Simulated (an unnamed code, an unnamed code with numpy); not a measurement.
# SiGe ([001] superlattice of 5 + 5 atomic layers, cell built by hand): band edges, effective masses and transport, part 2 of 2

How do electrons and holes move in SiGe ([001] superlattice of 5 + 5 atomic layers, cell built by hand)? Find the band edges, their curvature and the transport coefficients against doping.

unnamed code; DFT r2SCAN, scalar-relativistic, plane waves, PAW; PAW set soft_1.

So far, gap on the ground-state mesh (eV): step 2 (a first look on a coarse mesh) 0.719; step 3 (relaxing the structure, k-mesh 8×8×8) 0.526; step 4 (relaxing the structure, k-mesh 10×10×10) 0.526; step 5 (tighter thresholds) 0.525; step 9 (effective masses) 0.525.

The structure was built from a prototype and need not be the compound's stable phase.

### Step 10. Transport from the interpolated bands

Boltzmann transport with one relaxation time: doping only moves the chemical potential, and τ drops out of the Seebeck and Hall coefficients.

This step: DFT r2SCAN, scalar-relativistic, plane waves, PAW; PAW set soft_1 (unnamed code with numpy post-processing).

Numbers from this step:

```yaml
hole_density_of_states_mass_at_300_k: 0.742 m_e, all valleys
electron_density_of_states_mass_at_300_k: 0.59 m_e, all valleys; rough where light
gap_used: 0.5255 eV
```

Rigid bands, constant relaxation time; rows that the mesh does not resolve are left out; y agrees with x. Transport, by row, the first 40 of 48 rows:

```
T (K)  doping (cm^-3, + holes)  mu - E_VBM (eV)  S x (uV/K)  S z (uV/K)  sigma/tau x (1/(Ω m s))  sigma/tau z (1/(Ω m s))  kappa_e/tau x (W/(m K s))  kappa_e/tau z (W/(m K s))  S² sigma/tau x (W/(m K² s))  S² sigma/tau z (W/(m K² s))  R_H, B along z (cm³/C)  Lorenz number (1e-8 V²/K²)  conductivity mass (m_e)  minority/majority carriers  mean S with tau ~ 1/DOS (uV/K)
  300                 -1.00e21           0.9201       -31.2       -44.1                  8.83e19                  3.85e19                    6.34e14                    2.69e14                      8.60e10                      7.48e10                -0.00255                        2.38                    0.393                    5.60e-18                           -15.7
  300                 -3.00e20           0.7508       -54.4      -147.9                  3.38e19                  5.75e18                    2.42e14                    3.60e13                      1.00e11                      1.26e11                 -0.0127                        2.37                    0.346                    1.30e-14                           -15.7
  300                 -1.00e20           0.6408       -94.7      -190.5                  1.19e19                  4.37e17                    7.78e13                    7.52e12                      1.06e11                      1.59e10                  -0.051                        2.25                     0.35                    2.70e-12                             -63
  300                 -3.00e19           0.5703      -172.5      -154.8                  3.40e18                  1.43e17                    2.13e13                    1.65e12                      1.01e11                       3.43e9                  -0.187                        2.12                    0.365                    1.40e-10                          -127.4
  300                 -1.00e19           0.5291      -255.1      -214.2                  1.11e18                  5.66e16                    6.89e12                    4.94e11                      7.25e10                       2.60e9                  -0.574                        2.08                     0.37                     2.10e-9                          -199.1
  300                 -3.00e18           0.4932      -353.6        -306                  3.32e17                  1.85e16                    2.05e12                    1.43e11                      4.15e10                       1.73e9                   -1.93                        2.07                    0.372                     2.80e-8                          -292.3
  300                 -1.00e18           0.4633      -446.6      -397.3                  1.10e17                  6.34e15                    6.80e11                    4.71e10                      2.20e10                       1.00e9                   -5.81                        2.06                    0.372                     2.60e-7                          -383.7
  300                 -1.00e17           0.4032      -644.2      -593.4                  1.10e16                  6.43e14                    6.82e10                     5.04e9                       4.58e9                       2.26e8                   -58.1                        2.08                    0.372                     2.70e-5                          -580.5
  300                  1.00e17           0.1312       664.2       633.1                  7.82e15                  9.78e15                    4.97e10                    5.17e10                       3.45e9                       3.92e9                    30.7                        1.98                    0.333                     2.70e-5                           605.5
  300                  1.00e18           0.0711       466.1       435.1                  7.84e16                  9.76e16                    4.95e11                    5.19e11                      1.70e10                      1.85e10                    3.06                        1.98                    0.332                     2.60e-7                           407.4
  300                  3.00e18           0.0414         372       341.4                  2.37e17                  2.92e17                    1.51e12                    1.57e12                      3.28e10                      3.40e10                    1.01                        1.99                    0.331                     2.80e-8                           313.4
  300                  1.00e19           0.0059       270.4       241.2                  8.08e17                  9.60e17                    5.24e12                    5.35e12                      5.91e10                      5.58e10                   0.291                        2.05                    0.328                     2.10e-9                             212
  300                  3.00e19          -0.0346       184.1       157.5                  2.53e18                  2.77e18                    1.74e13                    1.68e13                      8.58e10                      6.88e10                  0.0903                        2.19                    0.324                    1.50e-10                             124
  300                  1.00e20          -0.1012       115.8        92.4                  8.97e18                  8.18e18                    6.62e13                    5.72e13                      1.20e11                      6.98e10                   0.027                        2.42                    0.324                    3.40e-12                            45.2
  300                  3.00e20          -0.1872        73.3        63.2                  2.74e19                  2.01e19                    1.78e14                    1.37e14                      1.47e11                      8.02e10                   0.013                         2.2                    0.339                    4.00e-14                            35.6
  300                  1.00e21          -0.3631        21.4         7.4                  7.36e19                  4.54e19                    5.20e14                    3.08e14                      3.38e10                       2.48e9                 0.00477                        2.33                    0.439                    1.30e-17                            -1.8
  600                 -1.00e21           0.9108       -62.7         -91                  8.68e19                  3.81e19                    1.23e15                    5.20e14                      3.41e11                      3.16e11                -0.00281                        2.34                    0.399                     1.10e-9                           -27.8
  600                 -3.00e20           0.7311      -105.5      -203.3                  3.20e19                  7.11e18                    4.32e14                    8.61e13                      3.56e11                      2.94e11                 -0.0124                        2.22                    0.357                     1.20e-7                           -47.4
  600                 -1.00e20           0.6163      -167.7      -321.3                  1.14e19                  1.23e18                    1.44e14                    2.12e13                      3.20e11                      1.27e11                 -0.0458                        2.15                    0.353                     3.20e-6                            -110
  600                 -3.00e19           0.5275      -258.2        -406                  3.42e18                  2.80e17                    4.18e13                    6.97e12                      2.28e11                      4.62e10                  -0.165                        2.12                    0.356                     5.90e-5                          -198.4
  600                 -1.00e19           0.4624      -348.2      -478.8                  1.14e18                  8.84e16                    1.43e13                    3.02e12                      1.38e11                      2.03e10                  -0.505                        2.23                    0.358                     6.20e-4                          -285.8
  600                 -3.00e18           0.3976      -443.1      -490.7                  3.45e17                  2.79e16                    6.18e12                    2.87e12                      6.77e10                       6.72e9                   -1.66                        3.54                    0.356                      0.0073                          -378.9
  600                 -1.00e18           0.3427      -481.9      -147.9                  1.26e17                  1.43e16                    7.19e12                    4.48e12                      2.93e10                       3.14e8                    -4.3                        11.8                        -                        0.06                          -413.4
  600                 -1.00e17           0.2795      -185.4       478.3                  5.41e16                  2.03e16                    1.39e13                    3.22e12                       1.86e9                       4.65e9                   -5.35                        40.3                        -                        0.68                          -116.5
  600                  1.00e17           0.2597        31.6       541.5                  5.14e16                  2.76e16                    1.46e13                    2.50e12                     51400000                       8.10e9                   -2.57                        40.6                        -                        0.68                            76.5
  600                  1.00e18           0.1965       468.6       524.5                  9.84e16                  8.76e16                    8.50e12                    1.65e12                      2.16e10                      2.41e10                    2.14                        10.9                        -                        0.06                             409
  600                  3.00e18           0.1418       464.7       442.9                  2.62e17                  2.47e17                    5.95e12                    2.96e12                      5.66e10                      4.84e10                    1.01                        3.21                    0.331                      0.0073                           383.1
  600                  1.00e19           0.0774       374.7       342.8                  8.63e17                  8.09e17                    1.15e13                    9.03e12                      1.21e11                      9.51e10                   0.317                         2.1                    0.334                     6.30e-4                             290
  600                  3.00e19           0.0138         285         254                  2.61e18                  2.36e18                    3.23e13                    2.66e13                      2.12e11                      1.52e11                   0.107                        2.01                    0.335                     6.20e-5                           200.5
  600                  1.00e20          -0.0692       193.8       167.8                  8.80e18                  7.28e18                    1.05e14                    8.34e13                      3.31e11                      2.05e11                  0.0342                        1.97                     0.34                     3.70e-6                           113.9
  600                  3.00e20          -0.1705       119.4         103                  2.59e19                  1.88e19                    2.92e14                    2.06e14                      3.69e11                      2.00e11                  0.0135                        1.86                    0.359                     1.70e-7                            67.6
  600                  1.00e21          -0.3559        46.7        28.1                  7.10e19                  4.26e19                    9.18e14                    5.34e14                      1.55e11                      3.36e10                 0.00485                        2.14                    0.458                     1.50e-9                            19.7
  900                 -1.00e21           0.8941       -94.1      -131.2                  8.50e19                  3.82e19                    1.79e15                    7.57e14                      7.53e11                      6.59e11                -0.00305                        2.31                    0.406                     9.70e-7                           -43.2
  900                 -3.00e20           0.7009      -150.8      -239.6                  3.01e19                  8.34e18                    5.93e14                    1.55e14                      6.84e11                      4.79e11                 -0.0122                        2.18                     0.37                     3.90e-5                           -82.6
  900                 -1.00e20           0.5729      -223.5      -346.9                  1.06e19                  2.04e18                    2.07e14                    4.65e13                      5.32e11                      2.46e11                 -0.0419                        2.19                    0.362                     6.10e-4                            -153
  900                 -3.00e19           0.4618      -311.5      -418.7                  3.30e18                  5.48e17                    8.28e13                    3.33e13                      3.20e11                      9.60e10                  -0.144                         3.1                    0.358                      0.0085                            -240
  900                 -1.00e19           0.3761      -349.3      -279.2                  1.24e18                  2.34e17                    8.43e13                    5.55e13                      1.51e11                      1.82e10                  -0.363                        9.21                        -                       0.072                          -278.5
  900                 -3.00e18           0.3113      -238.5        93.6                  6.69e17                  2.02e17                    1.28e14                    6.23e13                      3.81e10                       1.77e9                  -0.469                        22.9                        -                        0.37                          -180.2
  900                 -1.00e18           0.2859      -127.9       228.8                  5.83e17                  2.27e17                    1.43e14                    5.58e13                       9.54e9                      1.19e10                  -0.358                        27.3                        -                        0.71                           -84.7
  900                 -1.00e17           0.2739       -64.3       277.7                  5.64e17                  2.47e17                    1.47e14                    5.18e13                       2.33e9                      1.90e10                  -0.267                          28                        -                        0.97                           -31.3
```

Mean of the diagonal. Seebeck coefficient against p-type doping:

```csv
p-type doping (cm^-3),300 K (μV/K),600 K (μV/K),900 K (μV/K)
1.0e17,654,202,62.7
1.0e18,456,487,120
3.0e18,362,458,224
1.0e19,261,364,348
3.0e19,175,275,319
1.0e20,108,185,229
3.0e20,69.9,114,147
1.0e21,16.8,40.5,65.8
```

The density of states has structure finer than the step of the table below, so its rows give means over 0.2 eV, whole bins alone (the curve runs from -1.5 to 2.02 eV). Peaks (eV: height): -1.26: 4.78, 2.00: 6.79.

Table of density of states by energy, zero at the valence-band maximum; means over each step:

energy (eV), density of states (states/eV/cell) and a bar:
```
     -1.4       3.92 ######################
     -1.2       3.62 #####################
     -1.0       2.48 ##############
     -0.8       2.01 ###########
     -0.6       1.26 #######
     -0.4       1.09 ######
     -0.2       0.68 ####
      0.0       0.09 #
      0.2       0.00 
      0.4       0.00 
      0.6       0.19 #
      0.8       0.74 ####
      1.0       1.44 ########
      1.2       2.21 #############
      1.4       3.40 ###################
      1.6       4.36 #########################
      1.8       5.26 ##############################
```

The hot, lightly doped rows show conduction by both carriers. Its onset is set by the gap, which a semilocal level does not get right.

Settings: bands on 12×12×12 points, 1049 star functions (5 a point), sums on 99×99×144; no shift of the gap.

The thermal density-of-states mass of electrons, 0.59 mₑ, differs from 0.39 mₑ from the curvature and the valley count: higher valleys or non-parabolic bands add states within kT.

### Step 11. Results

| Item | Value |
| --- | --- |
| gap | 0.525 eV, direct |
| valence-band maximum | Γ |
| conduction-band minimum | Γ |
| electron masses (mₑ) | 0.187, 0.187, 1.7 |
| hole masses along [100], from the top branch down (mₑ) | 1.99, 0.07, 0.247 |
| hole masses along [001], from the top branch down (mₑ) | 0.236, 0.236, 0.099 |
| Seebeck coefficient at 300 K, n-type 1e19 cm⁻³ (x, y, z) | -255, -255, -214 µV/K |
| Seebeck coefficient at 300 K, p-type 1e19 cm⁻³ (x, y, z) | 270, 270, 241 µV/K |

In words: SiGe ([001] superlattice of 5 + 5 atomic layers, cell built by hand) has a direct gap of 0.53 eV at this level, from Γ to Γ, with conductivity masses of 0.27 mₑ (from the curvature) for electrons and 0.33 mₑ (thermal average) for holes. The thermal electron mass at 300 K is 0.37 mₑ, far from the curvature value, so the band is not a simple parabola over kT or further valleys take part. The conduction valley is strongly anisotropic: its heaviest mass is 9.1 times its lightest. A second conduction valley lies only 0.179 eV higher and fills at high doping or temperature. The valence top is 2-fold degenerate, so holes have several branches whose masses depend on direction. At 1e20 cm⁻³ and 300 K the power factor over τ is larger for holes, by a factor of 1.4; equal relaxation times are assumed, which favours heavy bands. At low doping and high temperature, carriers excited across this gap cut the Seebeck coefficient and raise the Lorenz number. Between 1e17 and 1e18 cm⁻³ the Seebeck coefficient of holes falls by 198 µV/K, the (k/e) ln 10 = 198 µV/K a decade of a non-degenerate gas. Semilocal functionals usually give gaps that are too small, and light masses that are too light along with them. Spin–orbit coupling is left out, which can shift and split bands of the heavier elements. The PAW files were made for PBE, whichever functional acts on the valence electrons. The cell was built by hand with ideal stacking and relaxed free-standing, without a substrate.

Measured cost of this study's runs, whether or not they are used above (unnamed code, r2SCAN, SiGe, 10 atoms, cutoff 500 eV), all on 4 threads of Arm Neoverse V2, shared host:

| run | k-mesh | dense mesh | runs | wall time |
| --- | --- | --- | --- | --- |
| SCF | 6×6×6 | – | 1 | 19 s |
| cell relaxation | 8×8×8 | – | 1 | 3.9 min |
| cell relaxation | 10×10×10 | – | 2 | 2.1 to 3.2 min each |
| SCF, dense-mesh levels and bands, from a saved state | 10×10×10 | 12×12×12 | 1 | 2.5 min |
| SCF and states at listed k-points, from a saved state | 10×10×10 | – | 3 | 72 s to 3.2 min each |

Each time is that of one step. Some steps read the files of earlier runs, which need not all be listed here.

[Launcher and loader lines and one remark on files are left out of these logs.]

[Logs are printed without paths, hosts, clocks, repeated set-up lines and the standing remarks that a program may print on its own settings, such as how far it seeks lower states.]

[Hosts, paths, dates, database ids (printed as entryN), source tags and the programs' standing remarks are cut or masked in the printed files.]
